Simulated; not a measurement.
# Li2H4Pt (built on the sites of a database entry of Na2H4Pt): phonon inputs changed, part 3 of 3

Which inputs matter for the phonons of Li2H4Pt (built on the sites of a database entry of Na2H4Pt), and which break the run?

DFT PBEsol, scalar-relativistic, plane waves, PAW.

So far, highest frequency on the path or at a solved wavevector (cm⁻¹): step 3 (phonons on a q mesh) 2086.

The structure was built from a prototype and need not be the compound's stable phase.

## Step 5: Test: Fermi-Dirac smearing 0.25 eV

The change under test: Fermi-Dirac smearing 0.25 eV. Smearing changes how the states near the Fermi level or the gap screen a displacement. Against the base run the input also has a 2×2×2 q mesh and no typed dielectric and Born tensors.

The input, input.yaml:

```yaml
crystal:
  lattice:
    - [-2.3685020354, 2.3685020354, 2.8549408054]
    - [2.3685020354, -2.3685020354, 2.8549408054]
    - [2.3685020354, 2.3685020354, -2.8549408054]
  atoms:
    - { symbol: Li, position: [0.75, 0.25, 0.5] }
    - { symbol: Li, position: [0.25, 0.75, 0.5] }
    - { symbol: H, position: [0.2458503828, 0.2458503828, 0.4917007656] }
    - { symbol: H, position: [0.2458503828, 0.7541496172, 0.0] }
    - { symbol: H, position: [0.7541496172, 0.7541496172, 0.5082992344] }
    - { symbol: H, position: [0.7541496172, 0.2458503828, 0.0] }
    - { symbol: Pt, position: [0.0, 0.0, 0.0] }
kpoints:
  mp_grid: { grid: [8, 8, 8] }
hamiltonian:
  xc: pbesol
scf:
  occupations: { method: fermi_dirac, width: 0.25 }
output:
  eigenvalues: true
phonons:
  method: dfpt
  qmesh: [2, 2, 2]
  temperatures: { t_max: 1000, t_step: 50 }
  qpath:
    path:
      - [[0.0, 0.0, 0.0], [0.0, 0.0, 0.5], [0.25, 0.25, 0.25], [0.0, 0.5, 0.0], [0.0, 0.0, 0.0], [0.5, 0.5, -0.5], [0.42206531, 0.57793469, -0.42206531]]
      - [[-0.42206531, 0.42206531, 0.42206531], [0.0, 0.0, 0.0]]
      - [[0.0, 0.0, 0.5], [-0.34413062, 0.34413062, 0.5]]
      - [[0.5, 0.5, -0.34413062], [0.5, 0.5, -0.5]]
    npoints: 10
```

Run with:

```
$ dft run input.yaml --threads 8 --pin off --max-ram 14336MiB --backend cpu --events-out ev --progress --plain --runs-dir out
```

Numbers of over 12 decimals in the logs are rounded to 6 here.

The program printed:

```text
[...]
band count auto-derived: 22 (N_el = 28.0; filled up to band 14; 21 by the electrons, moments and atoms)
[...]
Crystal: 7 atoms, lattice volume = 64.063 Å³
Basis set: ecut = 420 eV, 1265 PW (Γ), exchange–correlation on 60×60×60 points (8 copies of the dense FFT grid, shifted against one another)
Bands: 22, of which v1, the nominal top of the filled ones, is band 14 counted from 1 (13 counted from 0)
Symmetry: 16 space group operations
k-points: 59 of 512
[...]
SCF iter   1: F=—  HF=-12855.392476 eV  |F-HF|=—  |Δ(HF+E_count)|=         —  Δρ=5.74e-3  dr2=1.32e-2  ethr=1.77e-3  ⟨swp⟩=5.0  Hψ=5527  notcnv=0
[...]
SCF iter   8: F=-12855.388316 eV  HF=-12855.388316 eV  |F-HF|=1.82e-12  |Δ(HF+E_count)|=  1.82e-12  Δρ=3.01e-8  dr2=3.53e-13  ethr=1.00e-12  ⟨swp⟩=6.4  Hψ=4862  notcnv=0
SCF 1 converged in 8 iterations: F = -12855.388316 eV  dr2 = 3.53e-13
[...]
iter 1 solved again at ethr=1.57e-7 eV; its pass at ethr=3.10e-3 eV (dr2=4.40e-5 eV) is discarded
SCF iter   1: F=—  HF=-12855.388317 eV  |F-HF|=—  |Δ(HF+E_count)|=         —  Δρ=5.44e-7  dr2=2.85e-10  ethr=1.57e-7  ⟨swp⟩=3.0  Hψ=8543  notcnv=0
eigensolver tolerance schedule: the retry pair's looser diagonalisation over-reported the residual by 154581.84 of it (diagonalisation noise at an unbounded share of the residual, at the tolerance the schedule requests for it); recorded, not acted on — ethr = c·dr2/N_el stays at c = 1.0e-1
[...]
SCF iter   2: F=—  HF=-12855.388316 eV  |F-HF|=—  |Δ(HF+E_count)|=   6.03e-7  Δρ=3.71e-7  dr2=1.31e-10  ethr=1.02e-12  ⟨swp⟩=3.1  Hψ=2893  notcnv=0
[...]
SCF iter  11: F=-12855.388316 eV  HF=-12855.388316 eV  |F-HF|=7.28e-12  |Δ(HF+E_count)|=  7.28e-12  Δρ=3.96e-9  dr2=7.92e-15  ethr=1.00e-12  ⟨swp⟩=1.0  Hψ=2832  notcnv=0
SCF 2 converged in 11 iterations: F = -12855.388316 eV  dr2 = 7.92e-15
Bands: 21, of which v1, the nominal top of the filled ones, is band 14 counted from 1 (13 counted from 0)
k-points: 150 of 512 (irreducible under 2 space group operations, time reversal used)
[...]
SCF iter   7: F=-12855.385846 eV  HF=-12855.385846 eV  |F-HF|=3.64e-12  |Δ(HF+E_count)|=  1.09e-11  Δρ=4.03e-8  dr2=1.37e-12  ethr=1.00e-12  ⟨swp⟩=7.6  Hψ=11410  notcnv=0
SCF 3 converged in 7 iterations: F = -12855.385846 eV  dr2 = 1.37e-12
[...]
Bands: 15, of which v1, the nominal top of the filled ones, is band 14 counted from 1 (13 counted from 0)
k-points: 56 of 512
[...]
Eigensolver: Dense (56 Hₖ)
SCF iter   1: F=—  HF=-12855.383869 eV  |F-HF|=—  |Δ(HF+E_count)|=         —  Δρ=2.48e-4  dr2=6.51e-6  ethr=1.00e-1
[...]
SCF iter   4: F=-12855.383876 eV  HF=-12855.383876 eV  |F-HF|=5.83e-9  |Δ(HF+E_count)|=   4.84e-7  Δρ=7.72e-6  dr2=1.21e-8  ethr=5.84e-9
SCF 1 converged in 4 iterations: F = -12855.383876 eV  dr2 = 1.21e-8
[...]
SCF converged after 8 iterations
Free energy (F): -12855.388316 eV
[...]
Internal energy: -12855.373387 eV  (E = F + TS)
E sigma→0 (E₀):  -12855.380852 eV
Entropy (-TS):   -0.014929 eV (-2.133 meV/atom)
Fermi energy:    5.575876 eV
[...]
--- Band table (eV; the first three rows and the last of 59) ---
  k-point 0: bands = [... 10 lower, 2.7136, 3.2657, 4.0909, 4.0909, 11.3877, 11.9696, 11.9704, 11.9704, ... 4 higher]
  k-point 1: bands = [... 10 lower, 2.7967, 2.8934, 3.9493, 4.2805, 10.1625, 10.7731, 11.4965, 12.5125, ... 4 higher]
  k-point 2: bands = [... 10 lower, 2.7277, 3.0229, 3.5818, 4.1854, 8.8167, 9.2474, 12.1691, 13.2334, ... 4 higher]
  k-point 58: bands = [... 10 lower, 2.2031, 3.3803, 3.3803, 4.1720, 6.4088, 8.6512, 11.7355, 12.9684, ... 4 higher]
[...]
ASR residual: 8.881e-5 → 0.000e0 eV/Å²; symmetrization residual: 6.752e-7 eV/Å²
  ASR residual per site (eV/Å²): 1.20e-5 1.20e-5 3.15e-6 3.15e-6 3.15e-6 3.15e-6 8.88e-5
[...]
Unit cell's response to a homogeneous field: 3 representative field directions (Σ response iterations 12)
  ε∞ (high-frequency dielectric tensor):
        5.009603     0.000000     0.000000
        0.000000     5.009603     0.000000
        0.000000     0.000000     4.903075
  ε⁰ (static dielectric tensor): not given — the deck does not say what the cell's rigid motions are, and on a molecule in a box or a wire the rigid rotations would enter the sum over the modes at Γ. For a crystal or a slab, whose only rigid motions are the translations, set phonons.rigid_motions: translations.
  Born effective charges Z* (e; rows j = field, columns β = displacement):
    site 0:
         1.05320    0.00000    0.00000
        -0.00000    1.05320   -0.00000
        -0.00000    0.00000    1.02105
    site 1:
         1.05320    0.00000    0.00000
        -0.00000    1.05320    0.00000
         0.00000   -0.00000    1.02105
    site 2:
        -0.32380   -0.43657    0.00000
        -0.43657   -0.32380    0.00000
        -0.00000    0.00000   -0.03149
    site 3:
        -0.32380    0.43657    0.00000
         0.43657   -0.32380    0.00000
        -0.00000    0.00000   -0.03149
    site 4:
        -0.32380   -0.43657    0.00000
        -0.43657   -0.32380    0.00000
        -0.00000    0.00000   -0.03149
    site 5:
        -0.32380    0.43657    0.00000
         0.43657   -0.32380    0.00000
         0.00000    0.00000   -0.03149
    site 6:
        -0.81120    0.00000   -0.00000
        -0.00000   -0.81120   -0.00000
        -0.00000    0.00000   -1.91615
  Z* charge neutrality: 2.215e-3 e pre-enforcement
  solved inside a basis spanned on the 8×8×8 k-mesh, on 8×8×8 k-points, its susceptibility summed on 12×12×12: ε∞ is read to err by 1.4e-2, Z* by 2.1e-2 e; Z* is corrected for what the basis lacks
  optical modes at Γ without the LO–TO term, one row a degenerate level:
      ω (cm⁻¹)  modes    IR ((D/Å)²/amu)
        230.19      1             7.2283
        241.12      2            15.5671
        263.79      2             0.0000
        346.89      1             0.0000
        357.95      1             0.0000
        495.69      2             0.0000
        790.23      1             0.0000
        829.49      1             0.2281
        847.81      1             0.0000
        893.08      2             1.0554
       1790.31      2            52.3786
       2067.76      1             0.0000
       2079.02      1             0.0000
  optical modes at Γ + LO–TO along q̂ = [1.0000, 0.0000, 0.0000]:
      ω (cm⁻¹)  modes    IR ((D/Å)²/amu)
        230.19      1             7.2283
        241.12      1             7.7836
        263.79      2             0.0000
[...]
optical modes at Γ + LO–TO along q̂ = [0.0000, 1.0000, 0.0000]:
      ω (cm⁻¹)  modes    IR ((D/Å)²/amu)
[...]
optical modes at Γ + LO–TO along q̂ = [0.0000, 0.0000, 1.0000]:
      ω (cm⁻¹)  modes    IR ((D/Å)²/amu)
[...]
263.79      2             0.0000
        319.28      1             7.1886
        346.89      1             0.0000
        357.95      1             0.0000
        495.69      2             0.0000
        790.23      1             0.0000
        830.50      1             0.2678
        847.81      1             0.0000
        893.08      2             1.0554
       1790.31      2            52.3786
       2067.76      1             0.0000
       2079.02      1             0.0000
--- Phonons (arbitrary-q DFPT): 4 irreducible q on the 2×2×2 mesh ---
[...]
interpolated dispersion: 95 rows × 21 modes
[...]
```

The job ended after 65 s (8 threads of Arm Neoverse V2, shared host; peak memory 1.2 GiB; 8 min of CPU time).

Numbers from this step:

| Property | Result |
| --- | --- |
| sum-rule residual before enforcement | 8.88e-5 eV/Å² |
| miss of the charge sum rule | 0.002215 e |
| estimated error of the dielectric tensor | 0.01368 |
| estimated error of the Born charges | 0.02076 e |
| highest frequency on the path or at a solved wavevector | 2088 cm⁻¹ |
| mean frequency | 717.4 cm⁻¹ |
| Debye temperature (second moment) | 1796 K |
| logarithmic mean frequency | 445.2 cm⁻¹ |
| highest optical mode at the zone centre (no LO-TO term) | 2079 cm⁻¹ |
| lowest optical zone-centre mode | 230.2 cm⁻¹ |
| mean high-frequency dielectric constant | 4.974 |
| top of the zone-centre spectrum with the field | 2079 cm⁻¹ |
| lowest mode on the q mesh (acoustic modes at Γ apart) | 36.46 cm⁻¹ |
| zero-point energy per atom | 133.4 meV |
| vibrational entropy at 300 K | 15.84 J/(mol atoms K) |
| edges of the widest gap between branches, on path and mesh | 904.9, 1725 cm⁻¹ |

Frequencies (cm⁻¹) solved at each irreducible wavevector; negative means imaginary. Frequencies by wavevector, by row:

| q in reciprocal lattice units | star | mode 1 | mode 2 | mode 3 | mode 4 | mode 19 | mode 20 | mode 21 |
| --- | --- | --- | --- | --- | --- | --- | --- | --- |
| 0 0 0 | 1 | 0 | 0 | 0 | 230.2 | 1790 | 2068 | 2079 |
| 0 0 -0.5 | 2 | 61.5 | 87.8 | 95.3 | 96.9 | 1781 | 2068 | 2084 |
| 0 -0.5 0 | 4 | 36.5 | 65 | 95.5 | 253.3 | 1830 | 2074 | 2075 |
| -0.5 -0.5 -0.5 | 1 | 52.7 | 52.7 | 94.8 | 175.1 | 1784 | 2066 | 2083 |

Without the LO-TO term. Patterns of degenerate modes are one choice out of their space. Modes at Γ, with each element's share of the kinetic energy:

| mode | frequency (cm⁻¹) | symmetry | Li % | H % | Pt % |
| --- | --- | --- | --- | --- | --- |
| 1 | 0.0 | acoustic | 7 | 2 | 92 |
| 2 | 0.0 | acoustic | 7 | 2 | 92 |
| 3 | 0.0 | acoustic | 7 | 2 | 92 |
| 4 | 230.2 | A2u | 93 | 0 | 7 |
| 5 | 241.1 | Eu | 93 | 0 | 7 |
| 6 | 241.1 | Eu | 93 | 0 | 7 |
| 7 | 263.8 | Eg | 99 | 1 | 0 |
| 8 | 263.8 | Eg | 99 | 1 | 0 |
| 9 | 346.9 | B1g | 99 | 1 | 0 |
| 10 | 357.9 | A2g | 0 | 100 | 0 |
| 11 | 495.7 | Eg | 1 | 99 | 0 |
| 12 | 495.7 | Eg | 1 | 99 | 0 |
| 13 | 790.2 | B1u | 0 | 100 | 0 |
| 14 | 829.5 | A2u | 1 | 98 | 1 |
| 15 | 847.8 | B1g | 1 | 99 | 0 |
| 16 | 893.1 | Eu | 1 | 99 | 1 |
| 17 | 893.1 | Eu | 1 | 99 | 1 |
| 18 | 1790.3 | Eu | 0 | 99 | 1 |
| 19 | 1790.3 | Eu | 0 | 99 | 1 |
| 20 | 2067.8 | B2g | 0 | 100 | 0 |
| 21 | 2079.0 | A1g | 0 | 100 | 0 |

With Fermi-Dirac smearing 0.25 eV the modes at Γ move by up to 3.4 cm⁻¹.

## Step 6: Results

```json
{
 "highest optical mode at the zone centre (no LO-TO term), base": "2081 cm⁻¹",
 "lowest optical zone-centre mode, base": "230 cm⁻¹",
 "highest optical mode at the zone centre (no LO-TO term), Fermi-Dirac smearing 0.25 eV": "2079 cm⁻¹",
 "lowest optical zone-centre mode, Fermi-Dirac smearing 0.25 eV": "230 cm⁻¹"
}
```

What this shows: With finite displacements in the unit cell alone the run was refused at the start: finite displacements without a supercell. With Fermi-Dirac smearing 0.25 eV the modes at Γ move by up to 3.4 cm⁻¹. The program warns that the interpolation holds no quadrupole term, so branches close to Γ can be off in this crystal. Spin-orbit coupling is left out, which can matter for the heavy elements here. The starting cell was built on a prototype and not taken from a measurement, so the phase need not exist. These are harmonic frequencies at zero temperature: anharmonic shifts, linewidths and thermal expansion are left out.

[Logs are printed without paths, hosts, clocks, repeated set-up lines and the standing remarks that a program may print on its own settings, such as how far it seeks lower states.]

[Hosts, paths, dates, database ids (printed as entryN), source tags and the programs' standing remarks are cut or masked in the printed files.]
